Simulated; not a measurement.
# Residual resistivity of an alloy: Ta(100) with 4 layers of random Ta-Ru, 2x2

Wanted: resistance against the alloy's length, first Ta(100) with 4 layers of random Ta-Ru, 2x2.

Main program and level: unnamed code; plane-wave DFT, PBE, PAW files; ballistic transport by layer matching (Landauer), zero bias; PAW set soft_1.

## 1. Starting point

The cell holds 56 atoms: 44 Ta and 12 Ru. Its edges and angles: a = 6.605 Å, b = 6.605 Å, c = 23.118 Å, α = 90.0°, β = 90.0°, γ = 90.0°. It derives from Ta. Regions: lead, 40 atoms (40 Ta); scattering region, 16 atoms (12 Ru and 4 Ta). The structure is stacked along c, and the current runs across the ab planes.

## 2. With 4 alloy layers

In 4 layers a share of 0.75 of the sites is given to Ru at random. The layers about the cell's end stay perfect and serve as the lead. Energies from -0.05 to 0.05 eV in steps of 0.05 eV are too few for the program's thermal sum, so it prints no conductance; for a metal the transmission near the Fermi level serves, at a fraction of the cost.

input.yaml

```yaml
crystal:
  lattice:
    - [6.60512, 0.0, 0.0]
    - [0.0, 6.60512, 0.0]
    - [0.0, 0.0, 23.11792]
  atoms:
    - { symbol: Ta, position: [0.0, 0.0, 0.0357142857] }
    - { symbol: Ta, position: [0.0, 0.5, 0.0357142857] }
    - { symbol: Ta, position: [0.5, 0.0, 0.0357142857] }
    - { symbol: Ta, position: [0.5, 0.5, 0.0357142857] }
    - { symbol: Ta, position: [0.25, 0.25, 0.1071428571] }
    - { symbol: Ta, position: [0.25, 0.75, 0.1071428571] }
    - { symbol: Ta, position: [0.75, 0.25, 0.1071428571] }
    - { symbol: Ta, position: [0.75, 0.75, 0.1071428571] }
    - { symbol: Ta, position: [0.0, 0.0, 0.1785714286] }
    - { symbol: Ta, position: [0.0, 0.5, 0.1785714286] }
    - { symbol: Ta, position: [0.5, 0.0, 0.1785714286] }
    - { symbol: Ta, position: [0.5, 0.5, 0.1785714286] }
    - { symbol: Ta, position: [0.25, 0.25, 0.25] }
    - { symbol: Ta, position: [0.25, 0.75, 0.25] }
    - { symbol: Ta, position: [0.75, 0.25, 0.25] }
    - { symbol: Ta, position: [0.75, 0.75, 0.25] }
    - { symbol: Ta, position: [0.0, 0.0, 0.3214285714] }
    - { symbol: Ta, position: [0.0, 0.5, 0.3214285714] }
    - { symbol: Ta, position: [0.5, 0.0, 0.3214285714] }
    - { symbol: Ta, position: [0.5, 0.5, 0.3214285714] }
    - { symbol: Ru, position: [0.25, 0.25, 0.3928571429] }
    - { symbol: Ta, position: [0.25, 0.75, 0.3928571429] }
    - { symbol: Ru, position: [0.75, 0.25, 0.3928571429] }
    - { symbol: Ru, position: [0.75, 0.75, 0.3928571429] }
    - { symbol: Ru, position: [0.0, 0.0, 0.4642857143] }
    - { symbol: Ta, position: [0.0, 0.5, 0.4642857143] }
    - { symbol: Ru, position: [0.5, 0.0, 0.4642857143] }
    - { symbol: Ru, position: [0.5, 0.5, 0.4642857143] }
    - { symbol: Ru, position: [0.25, 0.25, 0.5357142857] }
    - { symbol: Ru, position: [0.25, 0.75, 0.5357142857] }
    - { symbol: Ta, position: [0.75, 0.25, 0.5357142857] }
    - { symbol: Ru, position: [0.75, 0.75, 0.5357142857] }
    - { symbol: Ru, position: [0.0, 0.0, 0.6071428571] }
    - { symbol: Ru, position: [0.0, 0.5, 0.6071428571] }
    - { symbol: Ta, position: [0.5, 0.0, 0.6071428571] }
    - { symbol: Ru, position: [0.5, 0.5, 0.6071428571] }
    - { symbol: Ta, position: [0.25, 0.25, 0.6785714286] }
    - { symbol: Ta, position: [0.25, 0.75, 0.6785714286] }
    - { symbol: Ta, position: [0.75, 0.25, 0.6785714286] }
    - { symbol: Ta, position: [0.75, 0.75, 0.6785714286] }
    - { symbol: Ta, position: [0.0, 0.0, 0.75] }
    - { symbol: Ta, position: [0.0, 0.5, 0.75] }
    - { symbol: Ta, position: [0.5, 0.0, 0.75] }
    - { symbol: Ta, position: [0.5, 0.5, 0.75] }
    - { symbol: Ta, position: [0.25, 0.25, 0.8214285714] }
    - { symbol: Ta, position: [0.25, 0.75, 0.8214285714] }
    - { symbol: Ta, position: [0.75, 0.25, 0.8214285714] }
    - { symbol: Ta, position: [0.75, 0.75, 0.8214285714] }
    - { symbol: Ta, position: [0.0, 0.0, 0.8928571429] }
    - { symbol: Ta, position: [0.0, 0.5, 0.8928571429] }
    - { symbol: Ta, position: [0.5, 0.0, 0.8928571429] }
    - { symbol: Ta, position: [0.5, 0.5, 0.8928571429] }
    - { symbol: Ta, position: [0.25, 0.25, 0.9642857143] }
    - { symbol: Ta, position: [0.25, 0.75, 0.9642857143] }
    - { symbol: Ta, position: [0.75, 0.25, 0.9642857143] }
    - { symbol: Ta, position: [0.75, 0.75, 0.9642857143] }
kpoints:
  mp_grid: { grid: [4, 4, 1] }
hamiltonian:
  xc: pbe
  pseudopotentials: { kind: paw, paw: { folder: soft_1 } }
scf:
  occupations: { method: fermi_dirac, width: 0.1 }
output:
  transmission: { leads: [[0, 4]], kmesh: [8, 8], e_range: [-0.05, 0.05], de: 0.05 }
  write_potential: true
  write_density: true
  volumetric_format: npy
```

Started as:

```console
$ dft run input.yaml --threads 4 --pin off --max-ram 15360MiB --backend cpu --events-out ev --progress --plain --runs-dir out
```

Numbers of over 12 decimals in the logs are rounded to 6 here.

Log:

```text
Engine: dft, aarch64-unknown-linux-gnu
Pseudopotentials: kind: paw
Pseudopotential: Ta, paw, valence charge 13, recommended cutoff 420 eV (normal), soft_1/Ta.paw
Pseudopotential: Ru, paw, valence charge 16, recommended cutoff 420 eV (normal), soft_1/Ru.paw
Functional definition: PBE
  parameter kappa = 0.804
  parameter beta = 0.066725
  exchange = pbe_x(kappa = kappa, mu = beta*pi^2/3)
  correlation = pbe_c(beta = beta)
Crystal: 56 atoms, lattice volume = 1008.580 Å³
Basis set: ecut = 420 eV, 19677 PW (Γ)
Bands: 459, of which v1, the nominal top of the filled ones, is band 382 counted from 1 (381 counted from 0)
Symmetry: 4 space group operations
Space group: C2/m (ITA 12), of the structure as read, at distance tolerance 1.0e-4 Å
k-points: 7 of 16
Non-local potential: Ta, projectors of the file, l = 0: 3, l = 1: 2, l = 2: 2, l = 3: 1
Non-local potential: Ru, projectors of the file, l = 0: 3, l = 1: 2, l = 2: 2, l = 3: 1
PAW form: soft (Blöchl's): semilocal exchange-correlation on the pseudo side does not see the compensation charge
PAW one-centre angular grid: Ta, 590 points (default); XC on 64 Gauss nodes
PAW one-centre angular grid: Ru, 590 points (default); XC on 64 Gauss nodes
Initial density: superposition of atomic densities (chi_scale 0.1, normalization cell, long waves of neutral atoms (reshape's long-wave potential 16.50 eV rms, cloud 3.16 Å wide))
Initial wavefunctions: pseudopotential atomic-orbital guess
Functional: x = pbe(κ = 0.804, μ = 0.219515), c = pbe(β = 0.066725)
SCF iter   1: F=—  HF=-507904.879530 eV  |F-HF|=—  |Δ(HF+E_count)|=         —  Δρ=2.96e-1  dr2=1.90e4  ethr=3.10e-3  ⟨swp⟩=5.3  Hψ=12332  notcnv=0
preconditioner: auto → Kerker (q_TF=auto, 2.605 Å⁻¹)  [metal: Δε(μ)=0.008 eV  Ē_g=5.016 eV  σ=0.100 eV  W_gap=0.02  n_scr=294 (ndim 8)  ℏωp=20.8 eV  f_vac=0.000  D(μ)=49.33/eV (n_scr^D=432)]
SCF iter   2: F=—  HF=-507636.710231 eV  |F-HF|=—  |Δ(HF+E_count)|=    2.68e2  Δρ=1.01e-1  dr2=1.74e3  ethr=3.10e-3  ⟨swp⟩=14.1  Hψ=21944  notcnv=0  defer=7
SCF iter   3: F=—  HF=-507616.005033 eV  |F-HF|=—  |Δ(HF+E_count)|=    2.07e1  Δρ=7.70e-2  dr2=1.52e2  ethr=3.10e-3  ⟨swp⟩=10.4  Hψ=10976  notcnv=0  defer=60
SCF iter   4: F=—  HF=-507612.770727 eV  |F-HF|=—  |Δ(HF+E_count)|=    3.23e0  Δρ=6.94e-2  dr2=7.65e2  ethr=3.10e-3  ⟨swp⟩=6.4  Hψ=8005  notcnv=0  defer=72  recentre
SCF iter   5: F=—  HF=-507607.723836 eV  |F-HF|=—  |Δ(HF+E_count)|=    5.05e0  Δρ=3.90e-2  dr2=4.97e1  ethr=3.10e-3  ⟨swp⟩=6.7  Hψ=8954  notcnv=0  defer=50
SCF iter   6: F=—  HF=-507605.575381 eV  |F-HF|=—  |Δ(HF+E_count)|=    2.15e0  Δρ=6.46e-3  dr2=3.53e0  ethr=3.10e-3  ⟨swp⟩=3.3  Hψ=4395  notcnv=0  defer=55
SCF iter   7: F=—  HF=-507605.463749 eV  |F-HF|=—  |Δ(HF+E_count)|=   1.12e-1  Δρ=2.36e-3  dr2=7.37e-1  ethr=4.62e-4  ⟨swp⟩=4.0  Hψ=3437  notcnv=0  defer=67
SCF iter   8: F=—  HF=-507605.454316 eV  |F-HF|=—  |Δ(HF+E_count)|=   9.43e-3  Δρ=1.02e-3  dr2=1.47e-1  ethr=9.64e-5  ⟨swp⟩=2.0  Hψ=3496  notcnv=0  defer=53
SCF iter   9: F=—  HF=-507605.453546 eV  |F-HF|=—  |Δ(HF+E_count)|=   7.71e-4  Δρ=4.43e-4  dr2=2.62e-2  ethr=1.92e-5  ⟨swp⟩=1.0  Hψ=3160  notcnv=0  defer=53
SCF iter  10: F=—  HF=-507605.453394 eV  |F-HF|=—  |Δ(HF+E_count)|=   1.51e-4  Δρ=4.49e-5  dr2=3.06e-5  ethr=3.43e-6  ⟨swp⟩=1.0  Hψ=3160  notcnv=0  defer=53
SCF iter  11: F=—  HF=-507605.452825 eV  |F-HF|=—  |Δ(HF+E_count)|=   5.69e-4  Δρ=1.89e-5  dr2=1.61e-5  ethr=4.00e-9  ⟨swp⟩=3.0  Hψ=4571  notcnv=0  defer=53
SCF iter  12: F=—  HF=-507605.452825 eV  |F-HF|=—  |Δ(HF+E_count)|=   5.93e-7  Δρ=3.01e-6  dr2=1.15e-7  ethr=2.10e-9  ⟨swp⟩=1.0  Hψ=3167  notcnv=0  defer=53
SCF iter  13: F=-507605.452825 eV  HF=-507605.452825 eV  |F-HF|=1.62e-8  |Δ(HF+E_count)|=  2.33e-10  Δρ=9.78e-7  dr2=1.94e-8  ethr=1.31e-11  ⟨swp⟩=14.9  Hψ=11517  notcnv=0
SCF 1 converged in 13 iterations: F = -507605.452825 eV  dr2 = 1.94e-8
  greatest PAW one-centre occupation: 1.000 electrons in one spin orbital (limit 2), on the Ru atom at site 35 (counted from 0), in its partial waves of l = 0
transmission: 90 of 882 steps passed
transmission: 180 of 882 steps passed
[...]
transmission: 882 of 882 steps passed
SCF converged after 13 iterations
Free energy (F): -507605.452825 eV
Harris-Foulkes:  -507605.452825 eV  (|F-HF|=1.62e-8)
Internal energy: -507603.096273 eV  (E = F + TS)
E sigma→0 (E₀):  -507604.274549 eV
Entropy (-TS):   -2.356551 eV (-42.081 meV/atom)
Fermi energy:    18.198628 eV
--- Per-component energies (eV) ---
  E_band       = -6449.507741
  E_kinetic    = 22723.447621
  E_local      = -48588.401608  (includes V_loc(G=0)·N_el)
  E_nonlocal   = 4481.658375
  E_hartree    = 17852.940452
  E_xc         = -16132.122416
  E_vxc        = -12801.839542  (∫ρ·V_xc dr)
  E_paw        = -407423.102851  (= ΣΔE_a)
  E_vpaw       = -7970.275463  (= ΣTr[D̂ρ^β])
  E_aug_tail   = 0.012397  (compensation charges beyond the density's cutoff)
  E_ewald      = -80517.528243
  E_smearing   = -2.356551  (= −TS)
  E_closure    = -0.000000  (closes the sum)
  Σ components = -507605.452825   (vs F -507605.452825, Δ=0.00e0)
--- Band table (eV; the first three rows and the last of 7) ---
  k-point 0: bands = [... 378 lower, 18.6225, 18.7076, 18.7869, 18.8155, 18.8317, 18.8318, 18.8328, 18.8599, ... 73 higher]
  k-point 1: bands = [... 378 lower, 18.3248, 18.3561, 18.4031, 18.4533, 18.4736, 18.4885, 18.5125, 18.5399, ... 73 higher]
  k-point 2: bands = [... 378 lower, 18.0861, 18.0944, 18.1147, 18.1484, 18.1486, 18.1635, 18.1652, 18.1914, ... 73 higher]
  k-point 6: bands = [... 378 lower, 17.5122, 17.5298, 17.5327, 17.5328, 17.5336, 17.5371, 17.8535, 17.8584, ... 73 higher]
--- Transmission ---
  basis      : 377 plane waves across, 42 finite elements along
  points     : 21, standing for a mesh of 8 x 8
  energies   : 3 from -0.050000 to 0.050000 eV about the Fermi level, 0.050000 eV apart; the leads are filled to 0.000000 eV, and channels, transmission and decay are at 0.000000 eV
  crystal 0  : Ta4, at the sites [0, 4], period 1.6513 Å, over 16.51 Å; its Hamiltonian steps by up to 10.5 meV
    offset         : up to 0.0000 Å between an atom of the period and one for which it stands
    channels       : 1.042188e1 a spin
    conductance    : none, the energies end too early or step too widely for 300 K: set another output.transmission.e_range or a lower de, or, where they end at an eighth of basis.ecutwfc, a higher one
  junction   : crystal 0 to crystal 0, 0.70 to 22.16 Å
    transmission   : 3.150605e0 a spin
    conductance    : none, the energies end too early or step too widely for 300 K: set another output.transmission.e_range or a lower de, or, where they end at an eighth of basis.ecutwfc, a higher one
```

The job ended after 13 min (4 threads of Arm Neoverse V1, shared host; peak memory 8.6 GiB; 43 min of CPU time).

This step gave:

```
free energy                                    : -507605.4528 eV
energy at zero smearing                        : -507604.2745 eV
Fermi energy                                   : 18.20 eV
cell area                                      : 43.63 Å²
transmission per spin nearest the Fermi level  : 3.151
open channels per spin nearest the Fermi level : 10.42
step of the lead's potential                   : 10.5 meV
```

Per spin. Table of transmission, zone mean by energy, zero at the Fermi level:

```csv
energy (eV),"transmission, zone mean"
-0.0500,3.07
0.0000,3.15
0.0500,3.05
```

Per spin. Table of open channels, zone mean, lead by energy, zero at the Fermi level:

```csv
energy (eV),"open channels, zone mean, lead"
-0.0500,10.3
0.0000,10.4
0.0500,9.86
```

Transmission over k1 and k2. At 0.0000 eV from the Fermi level.

Ten even steps from '0' (1.77) to '9' (5.74):
```
10023300
00235540
12379853
23599953
13589732
00455320
10033200
11012101
```
Columns: k1 (b1) from -0.5 to 0.375; rows upwards: k2 (b2) from -0.5 to 0.375.

Open channels over k1 and k2. At 0.0000 eV from the Fermi level.

Ten even steps from '0' (4.0) to '9' (14.0):
```
20588850
45999995
68977798
68977798
68977798
45999995
20588850
02466642
```
Columns: k1 (b1) from -0.5 to 0.375; rows upwards: k2 (b2) from -0.5 to 0.375.

Over the solved energies the transmission per spin lies between 3.05 and 3.15, out of 10.2 channels of the lead on average (up to 10.4).

## 3. With 8 alloy layers

In 8 layers a share of 0.75 of the sites is given to Ru at random. A fresh draw is used; the growth of the resistance with length is what counts.

System of this step: Ta(100) with 8 layers of random Ta-Ru, 2x2. The cell holds 72 atoms: 48 Ta and 24 Ru. Cell: a = 6.605 Å, b = 6.605 Å, c = 29.723 Å, α = 90.0°, β = 90.0°, γ = 90.0°. It derives from Ta. Regions: lead, 40 atoms (40 Ta); scattering region, 32 atoms (8 Ta and 24 Ru). The structure is stacked along c, and the current runs across the ab planes.

input.yaml

```yaml
crystal:
  lattice:
    - [6.60512, 0.0, 0.0]
    - [0.0, 6.60512, 0.0]
    - [0.0, 0.0, 29.72304]
  atoms:
    - { symbol: Ta, position: [0.0, 0.0, 0.0277777778] }
    - { symbol: Ta, position: [0.0, 0.5, 0.0277777778] }
    - { symbol: Ta, position: [0.5, 0.0, 0.0277777778] }
    - { symbol: Ta, position: [0.5, 0.5, 0.0277777778] }
    - { symbol: Ta, position: [0.25, 0.25, 0.0833333333] }
    - { symbol: Ta, position: [0.25, 0.75, 0.0833333333] }
    - { symbol: Ta, position: [0.75, 0.25, 0.0833333333] }
    - { symbol: Ta, position: [0.75, 0.75, 0.0833333333] }
    - { symbol: Ta, position: [0.0, 0.0, 0.1388888889] }
    - { symbol: Ta, position: [0.0, 0.5, 0.1388888889] }
    - { symbol: Ta, position: [0.5, 0.0, 0.1388888889] }
    - { symbol: Ta, position: [0.5, 0.5, 0.1388888889] }
    - { symbol: Ta, position: [0.25, 0.25, 0.1944444444] }
    - { symbol: Ta, position: [0.25, 0.75, 0.1944444444] }
    - { symbol: Ta, position: [0.75, 0.25, 0.1944444444] }
    - { symbol: Ta, position: [0.75, 0.75, 0.1944444444] }
    - { symbol: Ta, position: [0.0, 0.0, 0.25] }
    - { symbol: Ta, position: [0.0, 0.5, 0.25] }
    - { symbol: Ta, position: [0.5, 0.0, 0.25] }
    - { symbol: Ta, position: [0.5, 0.5, 0.25] }
    - { symbol: Ta, position: [0.25, 0.25, 0.3055555556] }
    - { symbol: Ru, position: [0.25, 0.75, 0.3055555556] }
    - { symbol: Ru, position: [0.75, 0.25, 0.3055555556] }
    - { symbol: Ru, position: [0.75, 0.75, 0.3055555556] }
    - { symbol: Ru, position: [0.0, 0.0, 0.3611111111] }
    - { symbol: Ru, position: [0.0, 0.5, 0.3611111111] }
    - { symbol: Ru, position: [0.5, 0.0, 0.3611111111] }
    - { symbol: Ta, position: [0.5, 0.5, 0.3611111111] }
    - { symbol: Ru, position: [0.25, 0.25, 0.4166666667] }
    - { symbol: Ru, position: [0.25, 0.75, 0.4166666667] }
    - { symbol: Ru, position: [0.75, 0.25, 0.4166666667] }
    - { symbol: Ta, position: [0.75, 0.75, 0.4166666667] }
    - { symbol: Ru, position: [0.0, 0.0, 0.4722222222] }
    - { symbol: Ru, position: [0.0, 0.5, 0.4722222222] }
    - { symbol: Ta, position: [0.5, 0.0, 0.4722222222] }
    - { symbol: Ru, position: [0.5, 0.5, 0.4722222222] }
    - { symbol: Ru, position: [0.25, 0.25, 0.5277777778] }
    - { symbol: Ru, position: [0.25, 0.75, 0.5277777778] }
    - { symbol: Ru, position: [0.75, 0.25, 0.5277777778] }
    - { symbol: Ru, position: [0.75, 0.75, 0.5277777778] }
    - { symbol: Ta, position: [0.0, 0.0, 0.5833333333] }
    - { symbol: Ru, position: [0.0, 0.5, 0.5833333333] }
    - { symbol: Ta, position: [0.5, 0.0, 0.5833333333] }
    - { symbol: Ru, position: [0.5, 0.5, 0.5833333333] }
    - { symbol: Ru, position: [0.25, 0.25, 0.6388888889] }
    - { symbol: Ru, position: [0.25, 0.75, 0.6388888889] }
    - { symbol: Ru, position: [0.75, 0.25, 0.6388888889] }
    - { symbol: Ru, position: [0.75, 0.75, 0.6388888889] }
    - { symbol: Ru, position: [0.0, 0.0, 0.6944444444] }
    - { symbol: Ru, position: [0.0, 0.5, 0.6944444444] }
    - { symbol: Ta, position: [0.5, 0.0, 0.6944444444] }
    - { symbol: Ta, position: [0.5, 0.5, 0.6944444444] }
    - { symbol: Ta, position: [0.25, 0.25, 0.75] }
    - { symbol: Ta, position: [0.25, 0.75, 0.75] }
    - { symbol: Ta, position: [0.75, 0.25, 0.75] }
    - { symbol: Ta, position: [0.75, 0.75, 0.75] }
    - { symbol: Ta, position: [0.0, 0.0, 0.8055555556] }
    - { symbol: Ta, position: [0.0, 0.5, 0.8055555556] }
    - { symbol: Ta, position: [0.5, 0.0, 0.8055555556] }
    - { symbol: Ta, position: [0.5, 0.5, 0.8055555556] }
    - { symbol: Ta, position: [0.25, 0.25, 0.8611111111] }
    - { symbol: Ta, position: [0.25, 0.75, 0.8611111111] }
    - { symbol: Ta, position: [0.75, 0.25, 0.8611111111] }
    - { symbol: Ta, position: [0.75, 0.75, 0.8611111111] }
    - { symbol: Ta, position: [0.0, 0.0, 0.9166666667] }
    - { symbol: Ta, position: [0.0, 0.5, 0.9166666667] }
    - { symbol: Ta, position: [0.5, 0.0, 0.9166666667] }
    - { symbol: Ta, position: [0.5, 0.5, 0.9166666667] }
    - { symbol: Ta, position: [0.25, 0.25, 0.9722222222] }
    - { symbol: Ta, position: [0.25, 0.75, 0.9722222222] }
    - { symbol: Ta, position: [0.75, 0.25, 0.9722222222] }
    - { symbol: Ta, position: [0.75, 0.75, 0.9722222222] }
kpoints:
  mp_grid: { grid: [4, 4, 1] }
hamiltonian:
  xc: pbe
  pseudopotentials: { kind: paw, paw: { folder: soft_1 } }
scf:
  occupations: { method: fermi_dirac, width: 0.1 }
output:
  transmission: { leads: [[0, 4]], kmesh: [8, 8], e_range: [-0.05, 0.05], de: 0.05 }
  write_potential: true
  write_density: true
  volumetric_format: npy
```

Log:

```text
[...]
Crystal: 72 atoms, lattice volume = 1296.745 Å³
Basis set: ecut = 420 eV, 25307 PW (Γ)
Bands: 605, of which v1, the nominal top of the filled ones, is band 504 counted from 1 (503 counted from 0)
Symmetry: 1 space group operations
[...]
k-points: 10 of 16 (time reversal used)
[...]
SCF iter   1: F=—  HF=-618223.257672 eV  |F-HF|=—  |Δ(HF+E_count)|=         —  Δρ=3.02e-1  dr2=3.45e4  ethr=3.10e-3  ⟨swp⟩=4.8  Hψ=22754  notcnv=0
[...]
SCF iter  13: F=-617874.614095 eV  HF=-617874.614095 eV  |F-HF|=1.71e-8  |Δ(HF+E_count)|=   6.98e-9  Δρ=9.21e-7  dr2=2.08e-8  ethr=9.92e-12  ⟨swp⟩=11.5  Hψ=19419  notcnv=0
SCF 1 converged in 13 iterations: F = -617874.614095 eV  dr2 = 2.08e-8
[...]
transmission: 192 of 1870 steps passed
transmission: 375 of 1870 steps passed
[...]
transmission: 1870 of 1870 steps passed
SCF converged after 13 iterations
Free energy (F): -617874.614095 eV
[...]
Internal energy: -617870.984255 eV  (E = F + TS)
E sigma→0 (E₀):  -617872.799175 eV
Entropy (-TS):   -3.629839 eV (-50.414 meV/atom)
Fermi energy:    17.958535 eV
[...]
--- Band table (eV; the first three rows and the last of 10) ---
  k-point 0: bands = [... 500 lower, 18.2216, 18.2559, 18.2816, 18.3214, 18.3733, 18.4021, 18.4263, 18.4728, ... 97 higher]
  k-point 1: bands = [... 500 lower, 18.0566, 18.0713, 18.0909, 18.1118, 18.1412, 18.1586, 18.1656, 18.1761, ... 97 higher]
  k-point 2: bands = [... 500 lower, 17.8741, 17.8926, 17.9084, 17.9166, 17.9333, 17.9425, 17.9496, 17.9644, ... 97 higher]
  k-point 9: bands = [... 500 lower, 17.7287, 17.7336, 17.7750, 17.7945, 17.8033, 17.8125, 17.8316, 17.8377, ... 97 higher]
--- Transmission ---
  basis      : 377 plane waves across, 55 finite elements along
  points     : 34, standing for a mesh of 8 x 8
[...]
channels       : 1.048438e1 a spin
[...]
junction   : crystal 0 to crystal 0, 0.70 to 28.77 Å
    transmission   : 2.464517e0 a spin
[...]
```

Elapsed: 33 min, on 4 threads; peak memory 8.8 GiB; 1.9 h of CPU time.

Numbers from this step:

| Quantity | Value |
| --- | --- |
| free energy | -617874.6141 eV |
| energy at zero smearing | -617872.7992 eV |
| Fermi energy | 17.96 eV |
| transmission per spin nearest the Fermi level | 2.465 |
| open channels per spin nearest the Fermi level | 10.48 |
| step of the lead's potential | 13.1 meV |

Per spin. Transmission, zone mean against energy, zero at the Fermi level:

```csv
energy (eV),"transmission, zone mean"
-0.0500,2.57
0.0000,2.46
0.0500,2.37
```

Over the solved energies the transmission per spin lies between 2.37 and 2.57, out of 10.3 channels of the lead on average (up to 10.5).

(Continued in part 2 of 2.)

[Logs are printed without paths, hosts, clocks, repeated set-up lines and the standing remarks that a program may print on its own settings, such as how far it seeks lower states.]

[Hosts, paths, dates, database ids (printed as entryN), source tags and the programs' standing remarks are cut or masked in the printed files.]
